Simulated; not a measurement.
**What ZrPbO3 in Imma, a phase reached by a soft mode distorts into**

Which phase does ZrPbO3 in Imma, a phase reached by a soft mode fall into along its unstable mode, and how much energy does it gain?

Program: an electronic-structure code. Level of theory: DFT LDA, scalar-relativistic, plane waves, PAW; PAW set soft_1. Results are calculated unless marked as measured.

Most raw output is cut from this account.

The structure was built from a prototype and need not be the compound's stable phase.

### 1. The starting structure

It takes space group Imma (No. 74, orthorhombic). Conventional cell: a = 5.771 Å, b = 8.086 Å, c = 5.829 Å, α = 90.00°, β = 90.00°, γ = 90.00°. Pb has 5 O at 2.55 to 2.57 Å nearest. Nearest to Zr lie 6 O at 2.07 to 2.09 Å. Nearest to O lie 2 Zr at 2.09 Å and 2 Pb at 2.57 Å. Nearest to O lie 2 Zr at 2.07 Å and 1 Pb at 2.55 Å. Farther neighbours and most contacts between anions are not listed.

Structure file:

```cif
data_structure
_symmetry_space_group_name_H-M 'Imma'
_symmetry_Int_Tables_number 74
_cell_length_a 5.7712
_cell_length_b 8.0856
_cell_length_c 5.8292
_cell_angle_alpha 90.000
_cell_angle_beta 90.000
_cell_angle_gamma 90.000
_cell_volume 272.01
loop_
_atom_site_label
_atom_site_type_symbol
_atom_site_symmetry_multiplicity
_atom_site_Wyckoff_symbol
_atom_site_fract_x
_atom_site_fract_y
_atom_site_fract_z
_atom_site_occupancy
Pb1 Pb 4 e 0.50000 0.75000 0.48208 1
Zr1 Zr 4 b 0.00000 0.00000 0.50000 1
O1 O 8 g 0.25000 0.95234 0.25000 1
O2 O 4 e 0.00000 0.25000 0.42009 1
```

### 2. Modes at Γ

This phase was reached earlier by freezing in an unstable mode of a structure of higher symmetry and relaxing. Its zone-centre modes can show that it is still unstable.

input.yaml reads:

```yaml
crystal:
  lattice:
    - [-2.8856125999, 4.0428159524, 2.9145769607]
    - [2.8856125999, -4.0428159524, 2.9145769607]
    - [2.8856125999, 4.0428159524, -2.9145769607]
  atoms:
    - { symbol: Pb, position: [0.2320841919, 0.9820841919, 0.25] }
    - { symbol: Pb, position: [0.7679158081, 0.0179158081, 0.75] }
    - { symbol: Zr, position: [0.5, 0.5, 0.0] }
    - { symbol: Zr, position: [0.0, 0.5, 0.5] }
    - { symbol: O, position: [0.2023440045, 0.5, 0.2023440045] }
    - { symbol: O, position: [0.7976559955, 0.5, 0.7976559955] }
    - { symbol: O, position: [0.2023440045, 0.0, 0.7023440045] }
    - { symbol: O, position: [0.7976559955, 0.0, 0.2976559955] }
    - { symbol: O, position: [0.670093688, 0.420093688, 0.25] }
    - { symbol: O, position: [0.329906312, 0.579906312, 0.75] }
kpoints:
  mp_grid: { grid: [8, 8, 8] }
hamiltonian:
  xc: lda
  pseudopotentials: { kind: paw, paw: { folder: soft_1 }, xc_functional: pbe }
scf:
  occupations: { method: fixed }
output:
  eigenvalues: true
phonons:
  method: dfpt
  dielectric: true
  rigid_motions: translations
```

Run with:

```console
> dft run input.yaml --threads 4 --pin off --max-ram 16384MiB --backend cpu --events-out ev --progress --plain --runs-dir out
```

Wall time 21 min (4 threads of Arm Neoverse V1, shared host); peak memory 7.4 GiB.

Numbers from this step:

| Item | Value |
| --- | --- |
| gap on the k-mesh | 2.013 eV |
| volume per atom | 13.60 Å³ |
| sum-rule residual before enforcement | 6.47e-5 eV/Å² |
| miss of the charge sum rule | 0.01855 e |
| estimated error of the dielectric tensor | 0.02307 |
| estimated error of the Born charges | 0.02598 e |
| point group | mmm |
| highest optical mode at the zone centre (no LO-TO term) | 784.3 cm⁻¹ |
| lowest optical zone-centre mode | -57.12 cm⁻¹ |
| mean high-frequency dielectric constant | 6.583 |
| largest Born charge (third of the trace) | 5.985 e |
| top of the zone-centre spectrum with the field | 784.3 cm⁻¹ |

Without the LO-TO term. Patterns of degenerate modes are one choice out of their space. The modes at Γ (shares of kinetic energy by element, %) (negative means imaginary):

```csv
mode,frequency (cm⁻¹),symmetry,Pb %,Zr %,O %
1,-57.1,B3u,30,9,61
2,0.0,acoustic,60,26,14
3,0.0,acoustic,60,26,14
4,0.0,acoustic,60,26,14
5,47.9,B2g,92,0,8
6,73.2,B3g,99,0,1
7,77.2,B1u,36,18,47
8,78.7,Ag,99,0,1
9,94.0,B2u,37,24,39
10,109.8,B1g,0,0,100
11,142.6,B2g,6,0,94
12,156.3,B3u,0,1,99
13,173.2,B3u,10,60,30
14,174.9,B2u,2,51,48
15,182.6,B1u,4,59,37
16,217.9,Au,0,3,97
17,262.4,Ag,0,0,100
18,272.7,B1u,0,31,69
19,279.6,Au,0,97,3
20,295.3,B2u,1,96,3
21,303.1,B3g,1,0,99
22,307.6,B2g,2,0,98
23,308.6,B1u,0,63,37
24,343.5,Ag,1,0,99
25,478.0,B2u,0,3,97
26,484.9,B3u,0,4,96
27,513.6,B1u,0,3,97
28,554.8,B3g,0,0,100
29,556.1,B1g,0,0,100
30,784.3,B3g,0,0,100
```

Displacements in mode 1 (-57.1 cm⁻¹), the largest set to 1:
```
Pb1 -0.25  0.00  0.00
Pb2 -0.25  0.00  0.00
Zr3  0.20  0.00  0.00
Zr4  0.20  0.00  0.00
O5   0.56  0.00  0.12
O6   0.56  0.00  0.12
O7   0.56  0.00 -0.12
O8   0.56  0.00 -0.12
O9   1.00  0.00  0.00
O10  1.00  0.00  0.00
```

Displacements in mode 28 (554.8 cm⁻¹), the largest set to 1:
```
Pb1  0.00  0.00  0.00
Pb2  0.00  0.00  0.00
Zr3  0.00  0.00  0.00
Zr4  0.00  0.00  0.00
O5  -0.39  0.00  0.33
O6   0.39  0.00 -0.33
O7   0.39  0.00  0.33
O8  -0.39  0.00 -0.33
O9   0.00  1.00  0.00
O10  0.00 -1.00  0.00
```

Before it was imposed, the acoustic sum rule was missed by 6.5e-5 eV/Å² and the charge sum rule by 0.019 e. Small misses are needed for a sound result but don't prove that mesh and cutoff are converged. The lowest optical mode is imaginary, 57.1i cm⁻¹, so the energy falls along it.

### 3. The mode frozen in, largest atomic shift 0 Å

The mode followed lies at Γ with frequency 57.1i cm⁻¹, the softest among the wavevectors solved. At small amplitude the distorted cell has space group no. 46 by a symmetry search on the positions. The undistorted cell that holds it gives the zero of energy on the same k mesh.

Edit input.yaml of step 2 so:

```diff
@@ -22,8 +22,6 @@
 scf:
-  occupations: { method: fixed }
+  occupations: { method: gaussian, width: 0.02 }
 output:
+  forces: true
+  stress: true
   eigenvalues: true
-phonons:
-  method: dfpt
-  dielectric: true
-  rigid_motions: translations
```

It took 12 s on 4 threads; peak memory 0.79 GiB; 45 s of CPU time.

This step gave:

| Item | Value |
| --- | --- |
| pressure | 1.53e-4 GPa |
| gap on the k-mesh | 2.014 eV |
| energy from the undistorted cell | 0 meV/atom |

At this level the gap is 2.01 eV on the k-mesh of the self-consistent run, which can miss the band edges.

### 4. The mode frozen in, largest atomic shift 0.22 Å

The atoms are moved along the unstable eigenvector, the largest shift by 0.22 Å, with the cell fixed.

input.yaml, the sections that differ from step 3:

```yaml
crystal:
  lattice:
    - [-2.8856125999, 4.0428159524, 2.9145769607]
    - [2.8856125999, -4.0428159524, 2.9145769607]
    - [2.8856125999, 4.0428159524, -2.9145769607]
  atoms:
    - { symbol: Pb, position: [0.2320841919, 0.9724536884, 0.2403694964] }
    - { symbol: Pb, position: [0.7679158081, 0.0082853045, 0.7403694964] }
    - { symbol: Zr, position: [0.5, 0.5077144873, 0.0077144873] }
    - { symbol: Zr, position: [0.0, 0.5077144873, 0.5077144873] }
    - { symbol: O, position: [0.206725698, 0.5256900571, 0.2236523681] }
    - { symbol: O, position: [0.802037689, 0.5256900571, 0.8189643591] }
    - { symbol: O, position: [0.197962311, 0.0169266701, 0.7236523681] }
    - { symbol: O, position: [0.793274302, 0.0169266701, 0.3189643591] }
    - { symbol: O, position: [0.670093688, 0.4582138432, 0.2881201551] }
    - { symbol: O, position: [0.329906312, 0.6180264671, 0.7881201551] }
# kpoints, hamiltonian, scf, output: as in step 3
```

Elapsed: 20 s, on 4 threads; peak memory 0.76 GiB.

Numbers from this step:

```yaml
pressure: 0.3261 GPa
gap_on_the_k_mesh: 2.128 eV
energy_from_the_undistorted_cell: -1.539 meV/atom
```

The energy, extrapolated to zero smearing, is -1.54 meV/atom against the undistorted cell.

The run ends at a pressure of 0.33 GPa, with forces up to 0.11 eV/Å.

### 5. Energy along the mode, all amplitudes (two of the runs are shown above)

An imaginary frequency means negative curvature, so the energy should fall and then rise again as anharmonic terms take over.

Numbers from this step:

- depth at the lowest point sampled: 1.539 meV/atom
- largest atomic shift at that point: 0.22 Å

Energy from the parent against largest atomic shift:

```csv
largest atomic shift (Å),energy from the parent (meV/atom)
0.000,0
0.040,-0.082
0.080,-0.316
0.140,-0.862
0.220,-1.54
0.320,-0.83
0.450,8.01
```

Displacement at unit largest shift by atom:

```csv
atom,x (Å),y (Å),z (Å),size
Pb1,-0.25,0.00,0.00,0.25
Pb2,-0.25,0.00,0.00,0.25
Zr3,0.20,0.00,0.00,0.20
Zr4,0.20,0.00,0.00,0.20
O5,0.56,0.00,0.12,0.57
O6,0.56,0.00,0.12,0.57
O7,0.56,0.00,-0.12,0.57
O8,0.56,0.00,-0.12,0.57
O9,1.00,0.00,0.00,1.00
O10,1.00,0.00,0.00,1.00
```

The lowest of the steps tried is at 0.22 Å, 1.54 meV/atom below the parent; the bottom of the well need not coincide with a step.

### 6. Relaxation from the frozen mode

Starting from the lowest point found, all atoms and the cell are let go, so that strain and other modes of the same symmetry can join in.

Edit input.yaml of step 4 so:

```diff
@@ -22,3 +22,3 @@
 scf:
-  occupations: { method: gaussian, width: 0.02 }
+  occupations: { method: fixed }
 output:
@@ -27 +27,6 @@
   eigenvalues: true
+relax:
+  adjacent_minimum: "off"
+  f_tol: 0.002
+  max_steps: 120
+  cell: { stress_tol: 0.03 }
```

Run time: 4.6 min. Hardware: 4 threads; peak memory 0.93 GiB.

Step by step:

```csv
step,energy less that of the first step (eV),largest force component (eV/Å),pressure (GPa),volume (Å³)
1,0.0000,0.1059,0.33,136.01
2,-0.0084,0.0775,-0.41,136.86
3,-0.0134,0.0905,-0.33,136.93
4,-0.0221,0.0733,-1.19,138.18
5,0.0582,0.6383,0.65,139.33
6,-0.0385,0.0560,0.76,137.55
7,-0.0393,0.0068,-0.03,138.06
8,-0.0393,0.0035,-0.01,138.07
9,-0.0393,0.0014,0.00,138.06
10*,-0.0456,0.0015,0.08,138.06
11,-0.0455,0.0022,0.01,138.13
12,-0.0454,0.0005,0.00,138.15
13*,-0.0457,0.0005,0.00,138.15
```

Relaxation steps marked * repeat the geometry before them on a plane-wave basis chosen anew for their cell, so energy and pressure can jump there. Relaxation step 5 was tried and not accepted.

The run keeps the 4 symmetry operations that it works with, so distortions that break them were not tested.

```csv
"conventional cell, symmetrised",before,after,change
a (Å),8.086,8.101,+0.2 %
b (Å),5.829,5.843,+0.2 %
c (Å),5.771,5.838,+1.2 %
volume (Å³/atom),13.60,13.82,+1.6 %
```

The atoms that moved most (Å, as changes of fractional coordinates times the final cell):

```csv
atom,dx,dy,dz,length
Pb2,-0.160,0.000,-0.054,0.169
Pb1,-0.160,0.000,0.054,0.169
O9,0.069,0.000,0.097,0.119
O10,0.069,0.000,-0.097,0.119
O7,0.058,0.094,-0.041,0.118
O6,0.058,-0.094,0.041,0.118
O5,0.058,0.094,0.041,0.118
O8,0.058,-0.094,-0.041,0.118
```

This step gave:

| Quantity | Value |
| --- | --- |
| pressure | -0.001295 GPa |
| gap on the k-mesh | 2.640 eV |
| volume per atom | 13.82 Å³ |

The distorted start has space group Ima2; the relaxation ends in Ima2.

### 7. The new phase in its own primitive cell

The relaxed structure is symmetrised, reduced to its primitive cell and relaxed tightly, as its phonons need.

input.yaml reads:

```yaml
crystal:
  lattice:
    - [-4.0505509423, 2.9212519871, 2.9189068731]
    - [4.0505509423, -2.9212519871, 2.9189068731]
    - [4.0505509423, 2.9212519871, -2.9189068731]
  atoms:
    - { symbol: Pb, position: [0.9542012836, 0.2129579061, 0.2412433775] }
    - { symbol: Pb, position: [0.9717145286, 0.7129579061, 0.7587566225] }
    - { symbol: Zr, position: [0.5032409356, 0.0032409356, 0.5] }
    - { symbol: Zr, position: [0.5032409356, 0.5032409356, 0.0] }
    - { symbol: O, position: [0.5427714138, 0.245248139, 0.2253682934] }
    - { symbol: O, position: [0.5427714138, 0.8174031204, 0.7975232748] }
    - { symbol: O, position: [0.0198798457, 0.745248139, 0.2024767252] }
    - { symbol: O, position: [0.0198798457, 0.3174031204, 0.7746317066] }
    - { symbol: O, position: [0.4867041947, 0.299970765, 0.6867334297] }
    - { symbol: O, position: [0.6132373353, 0.799970765, 0.3132665703] }
kpoints:
  mp_grid: { grid: [6, 6, 6] }
hamiltonian:
  xc: lda
  pseudopotentials: { kind: paw, paw: { folder: soft_1 }, xc_functional: pbe }
scf:
  occupations: { method: fixed }
output:
  forces: true
  stress: true
  eigenvalues: true
relax:
  adjacent_minimum: "off"
  f_tol: 0.001
  max_steps: 60
  cell: { stress_tol: 0.01 }
```

Elapsed: 23 s, on 4 threads; peak memory 0.6 GiB; 88 s of CPU time.

Little changed from the start: no atom moved by 0.005 Å and no cell edge by 0.1 %.

This step gave:

```yaml
pressure: -0.001542 GPa
direct_gap_on_mesh: 2.640 eV
```

The largest force component left is 0.53 meV/Å and the pressure is -0.002 GPa, within the tolerances set. The cell now holds 13.82 Å³/atom.

### 8. The phases reached

The phases reached along the modes that were followed are set side by side.

Energies are those of the first relaxation, on the mesh of the frozen mode; space group, volume and gap are those of the last relaxation. Phases, by row:

```csv
mode frozen in,space group,energy from parent (meV/atom),volume (Å³/atom),gap on mesh (eV),lowest zone-centre optical mode (cm⁻¹),largest shift (Å)
parent,Imma,0,13.6,2.013,–,–
"q = (0, 0, 0), 57i cm⁻¹",Ima2,-6.11,13.82,2.64,–,0.313
```

### 9. Outcome

| Property | Result |
| --- | --- |
| unstable mode of the parent | q = (0, 0, 0), 57i cm⁻¹ |
| depth at the lowest point sampled | 1.54 meV/atom |
| largest atomic shift at that point | 0.22 Å |
| space group reached (within 0.01 Å) | Ima2 |
| energy gained over the parent (first relaxation, on the mesh of the frozen mode) | 6.11 meV/atom |
| volume per atom, phase reached | 13.8 Å³ |
| gap on the k-mesh, phase reached | 2.64 eV |

What this shows: Along this mode the structure falls into Ima2, 6.11 meV/atom below the parent. At the parent's cell the well is 1.539 meV/atom deep on the steps tried, with its lowest point at a shift of 0.22 Å. Relaxing atoms and cell changes the gain by +4.57 meV/atom against the lowest step (energies at zero smearing). Most of the total comes from this relaxation. The modes of the phase reached were not computed on this path. Each path keeps the symmetry of its pattern, so a lower phase may lie along a pattern not tried. Spin-orbit coupling is left out, which can matter for the heavy elements here. The PAW files were made for PBE and serve the other functionals too. The starting cell was built on a prototype and not taken from a measurement, so the phase need not exist.

[Logs are printed without paths, hosts, clocks, repeated set-up lines and the standing remarks that a program may print on its own settings, such as how far it seeks lower states.]

[Hosts, paths, dates, database ids (printed as entryN), source tags and the programs' standing remarks are cut or masked in the printed files.]
